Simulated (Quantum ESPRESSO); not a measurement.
# In2S2, 1 layer: a series in biaxial strain, part 6 of 8

Wanted: a table for In2S2, 1 layer against biaxial strain, and what can be fitted to it.

Quantum ESPRESSO 7.5; plane-wave DFT, PBE, GBRV ultrasoft pseudopotentials.

So far. Step 6 (Bands along a path, -4 %): Along this path the valence top lies between K and Γ and the conduction bottom at Γ. Step 7 (Relaxing the ions, -3 %): The relaxation lowers the energy by 9 meV an atom.

## Step 9: Relaxing the ions, 3 %

m7.relax.in reads:

```
&control
  prefix = 'm7.relax'
  outdir = './out'
  pseudo_dir = './pseudo'
  nstep = 40
  forc_conv_thr = 0.0003
  calculation = 'relax'
  tstress = .true.
/
&system
  ibrav = 0
  nat = 4
  ntyp = 2
  ecutwfc = 50
  ecutrho = 250
  occupations = 'smearing'
  smearing = 'fd'
  degauss = 0.002
/
&electrons
  conv_thr = 1e-09
  mixing_beta = 0.4
  electron_maxstep = 120
  mixing_mode = 'plain'
/
&ions
/
ATOMIC_SPECIES
  S   32.0600  s_pbe_v1.4.uspp.F.UPF
  In  114.8180  in_pbe_v1.4.uspp.F.UPF
CELL_PARAMETERS angstrom
  4.03299873044000 0.00000000000000 0.00000000000000
  -2.01649936522000 3.49267935387000 0.00000000000000
  0.00000000000000 0.00000000000000 20.01255609800000
ATOMIC_POSITIONS crystal
  S   0.333333333300 0.666666666700 0.370537167500
  In  0.000000000000 0.000000000000 0.429412150600
  In  0.000000000000 0.000000000000 0.570587849400
  S   0.333333333300 0.666666666700 0.629462832500
K_POINTS automatic
  12 12 1 0 0 0
```

Command:

```
$ OMP_NUM_THREADS=1 mpirun -n 4 pw.x -nk 4 -in m7.relax.in > m7.relax.out
```

What it wrote:

```text
[banner, memory and clock lines left out]
Program PWSCF v.7.5 starts
[...]
Message from routine setup:
[...]
number of electrons       =        38.00
     number of Kohn-Sham states=           23
     kinetic-energy cutoff     =      50.0000  Ry
     charge density cutoff     =     250.0000  Ry
[...]
number of k points=    19  Fermi-Dirac smearing, width (Ry)=  0.0020
[...]
Dense  grid:   126905 G-vectors     FFT dimensions: (  40,  40, 192)
[...]
negative rho (up, down):  4.854E-04 0.000E+00
     Starting wfcs are   26 randomized atomic wfcs
[...]
negative rho (up, down):  4.302E-04 0.000E+00
[...]
estimated scf accuracy    <       3.81456798 Ry
[...]
negative rho (up, down):  4.837E-04 0.000E+00
[...]
estimated scf accuracy    <       0.05082244 Ry
[...]
negative rho (up, down):  5.368E-04 0.000E+00
[...]
estimated scf accuracy    <       0.01475709 Ry
[...]
negative rho (up, down):  5.582E-04 0.000E+00
[...]
estimated scf accuracy    <       0.00258817 Ry
[...]
negative rho (up, down):  5.720E-04 0.000E+00
[...]
estimated scf accuracy    <       0.00046683 Ry
[...]
negative rho (up, down):  5.832E-04 0.000E+00
[...]
estimated scf accuracy    <       0.00007149 Ry
[...]
negative rho (up, down):  5.867E-04 0.000E+00
[...]
estimated scf accuracy    <       0.00002703 Ry
[...]
negative rho (up, down):  5.883E-04 0.000E+00
[...]
estimated scf accuracy    <       0.00000599 Ry
[...]
negative rho (up, down):  5.899E-04 0.000E+00
[...]
estimated scf accuracy    <       0.00000098 Ry
[...]
negative rho (up, down):  5.908E-04 0.000E+00
[...]
estimated scf accuracy    <       0.00000026 Ry
[...]
negative rho (up, down):  5.914E-04 0.000E+00
[...]
estimated scf accuracy    <       0.00000001 Ry
[...]
negative rho (up, down):  5.917E-04 0.000E+00
[...]
estimated scf accuracy    <          1.7E-09 Ry
[...]
negative rho (up, down):  5.919E-04 0.000E+00
[...]
estimated scf accuracy    <          1.3E-09 Ry
[...]
negative rho (up, down):  5.922E-04 0.000E+00
[...]
the Fermi energy is    -1.1117 ev
!    total energy              =    -315.30661521 Ry
     estimated scf accuracy    <          1.1E-10 Ry
     smearing contrib. (-TS)   =      -0.00000000 Ry
     internal energy E=F+TS    =    -315.30661521 Ry
[...]
one-electron contribution =   -1120.97659838 Ry
     hartree contribution      =     574.79102556 Ry
     xc contribution           =     -92.33030864 Ry
     ewald contribution        =     323.20926625 Ry
     convergence has been achieved in  14 iterations
     negative rho (up, down):  5.922E-04 0.000E+00
[...]
Total force =     0.031003     Total SCF correction =     0.000052
[...]
negative rho (up, down):  5.922E-04 0.000E+00
[...]
negative rho (up, down):  5.954E-04 0.000E+00
[...]
negative rho (up, down):  5.934E-04 0.000E+00
[...]
estimated scf accuracy    <       0.00029675 Ry
[...]
negative rho (up, down):  5.930E-04 0.000E+00
[...]
estimated scf accuracy    <       0.00021733 Ry
[...]
negative rho (up, down):  5.927E-04 0.000E+00
[...]
estimated scf accuracy    <       0.00000410 Ry
[...]
negative rho (up, down):  5.926E-04 0.000E+00
[...]
estimated scf accuracy    <       0.00000143 Ry
[...]
negative rho (up, down):  5.925E-04 0.000E+00
[...]
estimated scf accuracy    <       0.00000016 Ry
[...]
negative rho (up, down):  5.924E-04 0.000E+00
[...]
estimated scf accuracy    <          5.0E-09 Ry
[...]
negative rho (up, down):  5.923E-04 0.000E+00
[...]
estimated scf accuracy    <          1.8E-09 Ry
[...]
negative rho (up, down):  5.922E-04 0.000E+00
[...]
the Fermi energy is    -1.0854 ev
!    total energy              =    -315.30741922 Ry
     estimated scf accuracy    <          1.2E-10 Ry
     smearing contrib. (-TS)   =      -0.00000000 Ry
     internal energy E=F+TS    =    -315.30741922 Ry
[...]
one-electron contribution =   -1120.70326584 Ry
     hartree contribution      =     574.66992914 Ry
     xc contribution           =     -92.33880969 Ry
     ewald contribution        =     323.06472717 Ry
     convergence has been achieved in   8 iterations
     negative rho (up, down):  5.922E-04 0.000E+00
[...]
Total force =     0.021072     Total SCF correction =     0.000019
[...]
negative rho (up, down):  5.922E-04 0.000E+00
[...]
negative rho (up, down):  5.959E-04 0.000E+00
[...]
negative rho (up, down):  5.939E-04 0.000E+00
[...]
estimated scf accuracy    <       0.00021892 Ry
[...]
negative rho (up, down):  5.933E-04 0.000E+00
[...]
estimated scf accuracy    <       0.00015279 Ry
[...]
negative rho (up, down):  5.929E-04 0.000E+00
[...]
estimated scf accuracy    <       0.00000350 Ry
[...]
negative rho (up, down):  5.927E-04 0.000E+00
[...]
estimated scf accuracy    <       0.00000153 Ry
[...]
negative rho (up, down):  5.925E-04 0.000E+00
[...]
estimated scf accuracy    <       0.00000017 Ry
[...]
negative rho (up, down):  5.924E-04 0.000E+00
[...]
estimated scf accuracy    <          4.9E-09 Ry
[...]
negative rho (up, down):  5.923E-04 0.000E+00
[...]
estimated scf accuracy    <          2.8E-09 Ry
[...]
negative rho (up, down):  5.923E-04 0.000E+00
[...]
estimated scf accuracy    <          2.5E-10 Ry
[...]
negative rho (up, down):  5.923E-04 0.000E+00
[...]
the Fermi energy is    -1.0580 ev
!    total energy              =    -315.30793850 Ry
     estimated scf accuracy    <          6.7E-12 Ry
     smearing contrib. (-TS)   =      -0.00000000 Ry
     internal energy E=F+TS    =    -315.30793850 Ry
[...]
one-electron contribution =   -1120.86698969 Ry
     hartree contribution      =     574.76669408 Ry
     xc contribution           =     -92.34788973 Ry
     ewald contribution        =     323.14024683 Ry
     convergence has been achieved in   9 iterations
     negative rho (up, down):  5.923E-04 0.000E+00
[...]
Total force =     0.012085     Total SCF correction =     0.000003
[...]
negative rho (up, down):  5.923E-04 0.000E+00
[...]
negative rho (up, down):  5.961E-04 0.000E+00
[...]
negative rho (up, down):  5.942E-04 0.000E+00
[...]
estimated scf accuracy    <       0.00019095 Ry
[...]
negative rho (up, down):  5.938E-04 0.000E+00
[...]
estimated scf accuracy    <       0.00012802 Ry
[...]
negative rho (up, down):  5.933E-04 0.000E+00
[...]
negative rho (up, down):  5.938E-04 0.000E+00
[...]
the Fermi energy is    -1.0143 ev
!    total energy              =    -315.30827205 Ry
     estimated scf accuracy    <          3.1E-12 Ry
     smearing contrib. (-TS)   =      -0.00000000 Ry
     internal energy E=F+TS    =    -315.30827205 Ry
[...]
one-electron contribution =   -1122.94488670 Ry
     hartree contribution      =     575.82486781 Ry
     xc contribution           =     -92.36306811 Ry
     ewald contribution        =     324.17481495 Ry
     convergence has been achieved in   8 iterations
     negative rho (up, down):  5.938E-04 0.000E+00
[...]
Total force =     0.006889     Total SCF correction =     0.000003
[...]
negative rho (up, down):  5.938E-04 0.000E+00
[...]
WARNING: bfgs curvature condition failed, Theta= 0.985
[...]
negative rho (up, down):  5.936E-04 0.000E+00
[...]
negative rho (up, down):  5.946E-04 0.000E+00
[...]
estimated scf accuracy    <       0.00003944 Ry
[...]
negative rho (up, down):  5.950E-04 0.000E+00
[...]
estimated scf accuracy    <       0.00002204 Ry
[...]
negative rho (up, down):  5.952E-04 0.000E+00
[...]
estimated scf accuracy    <       0.00000055 Ry
[...]
negative rho (up, down):  5.953E-04 0.000E+00
[...]
estimated scf accuracy    <       0.00000034 Ry
[...]
negative rho (up, down):  5.954E-04 0.000E+00
[...]
estimated scf accuracy    <          6.2E-09 Ry
[...]
negative rho (up, down):  5.955E-04 0.000E+00
[...]
estimated scf accuracy    <          1.4E-09 Ry
[...]
negative rho (up, down):  5.955E-04 0.000E+00
[...]
estimated scf accuracy    <          9.4E-11 Ry
[...]
negative rho (up, down):  5.956E-04 0.000E+00
[...]
the Fermi energy is    -1.0072 ev
!    total energy              =    -315.30833847 Ry
     estimated scf accuracy    <          4.6E-12 Ry
     smearing contrib. (-TS)   =      -0.00000000 Ry
     internal energy E=F+TS    =    -315.30833847 Ry
[...]
one-electron contribution =   -1124.35238561 Ry
     hartree contribution      =     576.52888564 Ry
     xc contribution           =     -92.36573762 Ry
     ewald contribution        =     324.88089911 Ry
     convergence has been achieved in   8 iterations
     negative rho (up, down):  5.956E-04 0.000E+00
[...]
Total force =     0.006509     Total SCF correction =     0.000004
[...]
negative rho (up, down):  5.956E-04 0.000E+00
[...]
negative rho (up, down):  5.943E-04 0.000E+00
[...]
negative rho (up, down):  5.963E-04 0.000E+00
[...]
estimated scf accuracy    <       0.00012751 Ry
[...]
negative rho (up, down):  5.972E-04 0.000E+00
[...]
estimated scf accuracy    <       0.00006141 Ry
[...]
negative rho (up, down):  5.976E-04 0.000E+00
[...]
estimated scf accuracy    <       0.00000131 Ry
[...]
negative rho (up, down):  5.979E-04 0.000E+00
[...]
estimated scf accuracy    <       0.00000092 Ry
[...]
negative rho (up, down):  5.981E-04 0.000E+00
[...]
estimated scf accuracy    <       0.00000003 Ry
[...]
negative rho (up, down):  5.982E-04 0.000E+00
[...]
estimated scf accuracy    <          6.2E-09 Ry
[...]
negative rho (up, down):  5.983E-04 0.000E+00
[...]
estimated scf accuracy    <          9.7E-10 Ry
[...]
negative rho (up, down):  5.983E-04 0.000E+00
[...]
estimated scf accuracy    <          1.5E-10 Ry
[...]
negative rho (up, down):  5.984E-04 0.000E+00
[...]
estimated scf accuracy    <          1.7E-11 Ry
[...]
negative rho (up, down):  5.984E-04 0.000E+00
[...]
the Fermi energy is    -0.9975 ev
!    total energy              =    -315.30843426 Ry
     estimated scf accuracy    <          1.4E-12 Ry
     smearing contrib. (-TS)   =      -0.00000000 Ry
     internal energy E=F+TS    =    -315.30843426 Ry
[...]
one-electron contribution =   -1126.71685864 Ry
     hartree contribution      =     577.71016262 Ry
     xc contribution           =     -92.36941380 Ry
     ewald contribution        =     326.06767556 Ry
     convergence has been achieved in  10 iterations
     negative rho (up, down):  5.984E-04 0.000E+00
[...]
Total force =     0.005401     Total SCF correction =     0.000002
[...]
negative rho (up, down):  5.984E-04 0.000E+00
[...]
negative rho (up, down):  5.955E-04 0.000E+00
[...]
negative rho (up, down):  5.991E-04 0.000E+00
[...]
estimated scf accuracy    <       0.00039485 Ry
[...]
negative rho (up, down):  6.007E-04 0.000E+00
[...]
estimated scf accuracy    <       0.00021202 Ry
[...]
negative rho (up, down):  6.014E-04 0.000E+00
[...]
estimated scf accuracy    <       0.00000500 Ry
[...]
negative rho (up, down):  6.019E-04 0.000E+00
[...]
estimated scf accuracy    <       0.00000302 Ry
[...]
negative rho (up, down):  6.022E-04 0.000E+00
[...]
estimated scf accuracy    <       0.00000004 Ry
[...]
negative rho (up, down):  6.024E-04 0.000E+00
[...]
estimated scf accuracy    <       0.00000001 Ry
[...]
negative rho (up, down):  6.025E-04 0.000E+00
[...]
estimated scf accuracy    <          7.5E-10 Ry
[...]
negative rho (up, down):  6.026E-04 0.000E+00
[...]
estimated scf accuracy    <          1.0E-10 Ry
[...]
negative rho (up, down):  6.027E-04 0.000E+00
[...]
estimated scf accuracy    <          5.6E-11 Ry
[...]
negative rho (up, down):  6.028E-04 0.000E+00
[...]
the Fermi energy is    -0.9810 ev
!    total energy              =    -315.30853771 Ry
     estimated scf accuracy    <          1.8E-12 Ry
     smearing contrib. (-TS)   =      -0.00000000 Ry
     internal energy E=F+TS    =    -315.30853771 Ry
[...]
one-electron contribution =   -1130.52527174 Ry
     hartree contribution      =     579.61149525 Ry
     xc contribution           =     -92.37462586 Ry
     ewald contribution        =     327.97986463 Ry
     convergence has been achieved in  10 iterations
     negative rho (up, down):  6.028E-04 0.000E+00
[...]
Total force =     0.003052     Total SCF correction =     0.000008
[...]
negative rho (up, down):  6.028E-04 0.000E+00
[...]
negative rho (up, down):  5.990E-04 0.000E+00
[...]
negative rho (up, down):  6.023E-04 0.000E+00
[...]
estimated scf accuracy    <       0.00036008 Ry
[...]
negative rho (up, down):  6.037E-04 0.000E+00
[...]
estimated scf accuracy    <       0.00017499 Ry
[...]
negative rho (up, down):  6.044E-04 0.000E+00
[...]
estimated scf accuracy    <       0.00000385 Ry
[...]
negative rho (up, down):  6.048E-04 0.000E+00
[...]
estimated scf accuracy    <       0.00000252 Ry
[...]
negative rho (up, down):  6.051E-04 0.000E+00
[...]
estimated scf accuracy    <       0.00000004 Ry
[...]
negative rho (up, down):  6.052E-04 0.000E+00
[...]
estimated scf accuracy    <       0.00000001 Ry
[...]
negative rho (up, down):  6.054E-04 0.000E+00
[...]
estimated scf accuracy    <          7.1E-10 Ry
[...]
negative rho (up, down):  6.055E-04 0.000E+00
[...]
estimated scf accuracy    <          1.8E-10 Ry
[...]
negative rho (up, down):  6.055E-04 0.000E+00
[...]
estimated scf accuracy    <          2.2E-11 Ry
[...]
negative rho (up, down):  6.056E-04 0.000E+00
[...]
the Fermi energy is    -0.9677 ev
!    total energy              =    -315.30857007 Ry
     estimated scf accuracy    <          1.3E-12 Ry
     smearing contrib. (-TS)   =      -0.00000000 Ry
     internal energy E=F+TS    =    -315.30857007 Ry
[...]
one-electron contribution =   -1134.08744783 Ry
     hartree contribution      =     581.38871667 Ry
     xc contribution           =     -92.37892030 Ry
     ewald contribution        =     329.76908138 Ry
     convergence has been achieved in  10 iterations
     negative rho (up, down):  6.056E-04 0.000E+00
[...]
Total force =     0.000408     Total SCF correction =     0.000007
[...]
negative rho (up, down):  6.056E-04 0.000E+00
[...]
```

Elapsed: 5.9 min, on 4 MPI ranks of Intel Xeon Platinum 8259CL at 2.50GHz (Skylake/Cascade Lake), shared host; peak memory 0.94 GiB; 24 min of CPU time.

The steps of the relaxation:

```
step  energy less that of the first step (eV)  largest force (eV/Å)
   1                                   0.0000                0.4067
   2                                  -0.0109                0.2971
   3                                  -0.0180                0.2023
   4                                  -0.0218                0.0940
   5                                  -0.0225                0.1091
   6                                  -0.0234                0.1090
   7                                  -0.0247                0.0939
   8                                  -0.0262                0.0549
   9                                  -0.0266                0.0057
```

The atoms that moved most (Å):

```
atom     dx     dy      dz  length
  S4  0.000  0.000  -0.066   0.066
  S1  0.000  0.000   0.066   0.066
```

The relaxed structure:

```xyz
4
Lattice="4.0330 0.0000 0.0000 -2.0165 3.4927 0.0000 0.0000 0.0000 20.0126" Properties=species:S:1:pos:R:3
S     0.0000    2.3285    7.4812
In    0.0000    0.0000    8.5903
In    0.0000    0.0000   11.4223
S     0.0000    2.3285   12.5314
```

The relaxation lowers the energy by 7 meV an atom.

Read from the output:

```
free energy  : -4289.9916 eV
Fermi energy : -0.9677 eV
```

## Step 10: SCF with pw.x, 3 %

m7.scf.in reads:

```
&control
  prefix = 'm7.scf'
  outdir = './out'
  pseudo_dir = './pseudo'
  calculation = 'scf'
  tprnfor = .true.
/
&system
  ibrav = 0
  nat = 4
  ntyp = 2
  ecutwfc = 40
  ecutrho = 200
  occupations = 'smearing'
  smearing = 'fd'
  degauss = 0.002
  nbnd = 23
/
&electrons
  conv_thr = 1e-09
  mixing_beta = 0.4
  electron_maxstep = 120
  mixing_mode = 'plain'
/
ATOMIC_SPECIES
  S   32.0600  s_pbe_v1.4.uspp.F.UPF
  In  114.8180  in_pbe_v1.4.uspp.F.UPF
CELL_PARAMETERS angstrom
  4.03299873044000 0.00000000000000 0.00000000000000
  -2.01649936522000 3.49267935387000 0.00000000000000
  0.00000000000000 0.00000000000000 20.01255609800000
ATOMIC_POSITIONS crystal
  S   0.333333333300 0.666666666700 0.373824518700
  In  0.000000000000 0.000000000000 0.429244507700
  In  0.000000000000 0.000000000000 0.570755492300
  S   0.333333333300 0.666666666700 0.626175481300
K_POINTS automatic
  12 12 1 0 0 0
```

Command:

```
$ OMP_NUM_THREADS=1 mpirun -n 4 pw.x -nk 4 -in m7.scf.in > m7.scf.out
```

What it wrote:

```text
[banner, memory and clock lines left out]
Program PWSCF v.7.5 starts
[...]
Message from routine setup:
[...]
number of electrons       =        38.00
     number of Kohn-Sham states=           23
     kinetic-energy cutoff     =      40.0000  Ry
     charge density cutoff     =     200.0000  Ry
[...]
number of k points=    19  Fermi-Dirac smearing, width (Ry)=  0.0020
[...]
Dense  grid:    90879 G-vectors     FFT dimensions: (  36,  36, 180)
[...]
negative rho (up, down):  3.341E-04 0.000E+00
     Starting wfcs are   26 randomized atomic wfcs
[...]
negative rho (up, down):  1.696E-04 0.000E+00
[...]
estimated scf accuracy    <       3.81150101 Ry
[...]
negative rho (up, down):  1.295E-04 0.000E+00
[...]
estimated scf accuracy    <       0.05411013 Ry
[...]
negative rho (up, down):  1.481E-04 0.000E+00
[...]
estimated scf accuracy    <       0.01579317 Ry
[...]
negative rho (up, down):  2.098E-04 0.000E+00
[...]
estimated scf accuracy    <       0.00462653 Ry
[...]
negative rho (up, down):  1.526E-04 0.000E+00
[...]
estimated scf accuracy    <       0.00050793 Ry
[...]
negative rho (up, down):  1.441E-04 0.000E+00
[...]
estimated scf accuracy    <       0.00005766 Ry
[...]
negative rho (up, down):  1.325E-04 0.000E+00
[...]
estimated scf accuracy    <       0.00002143 Ry
[...]
negative rho (up, down):  1.287E-04 0.000E+00
[...]
estimated scf accuracy    <       0.00000478 Ry
[...]
negative rho (up, down):  1.271E-04 0.000E+00
[...]
estimated scf accuracy    <       0.00000037 Ry
[...]
negative rho (up, down):  1.265E-04 0.000E+00
[...]
estimated scf accuracy    <       0.00000015 Ry
[...]
negative rho (up, down):  1.264E-04 0.000E+00
[...]
estimated scf accuracy    <       0.00000001 Ry
[...]
negative rho (up, down):  1.263E-04 0.000E+00
[...]
estimated scf accuracy    <          2.1E-09 Ry
[...]
negative rho (up, down):  1.263E-04 0.000E+00
[...]
the Fermi energy is    -0.9671 ev
!    total energy              =    -315.30109235 Ry
     estimated scf accuracy    <          4.2E-10 Ry
     smearing contrib. (-TS)   =      -0.00000000 Ry
     internal energy E=F+TS    =    -315.30109235 Ry
[...]
one-electron contribution =   -1134.07515064 Ry
     hartree contribution      =     581.38177122 Ry
     xc contribution           =     -92.37679429 Ry
     ewald contribution        =     329.76908136 Ry
     convergence has been achieved in  13 iterations
     negative rho (up, down):  1.263E-04 0.000E+00
[...]
Total force =     0.000525     Total SCF correction =     0.000083
[...]
```

Run time: 35 s. Hardware: 4 MPI ranks; peak memory 0.72 GiB.

Read from the output:

```
free energy                          : -4289.8899 eV
Fermi energy                         : -0.9671 eV
valence top, on the run's zero       : -1.619 eV
conduction bottom, on the run's zero : -0.4484 eV
gap by band count                    : 1.171 eV
```

(Continued in part 7 of 8.)

[Logs are printed without paths, hosts, clocks, repeated set-up lines and the standing remarks that a program may print on its own settings, such as how far it seeks lower states.]

[Hosts, paths, dates, database ids (printed as entryN), source tags and the programs' standing remarks are cut or masked in the printed files.]

[Maps of the electrostatic potential energy from the unnamed code leave out the sawtooth potential of an applied field or a dipole correction, so their vacuum need not be flat; planar profiles and work functions include it.]
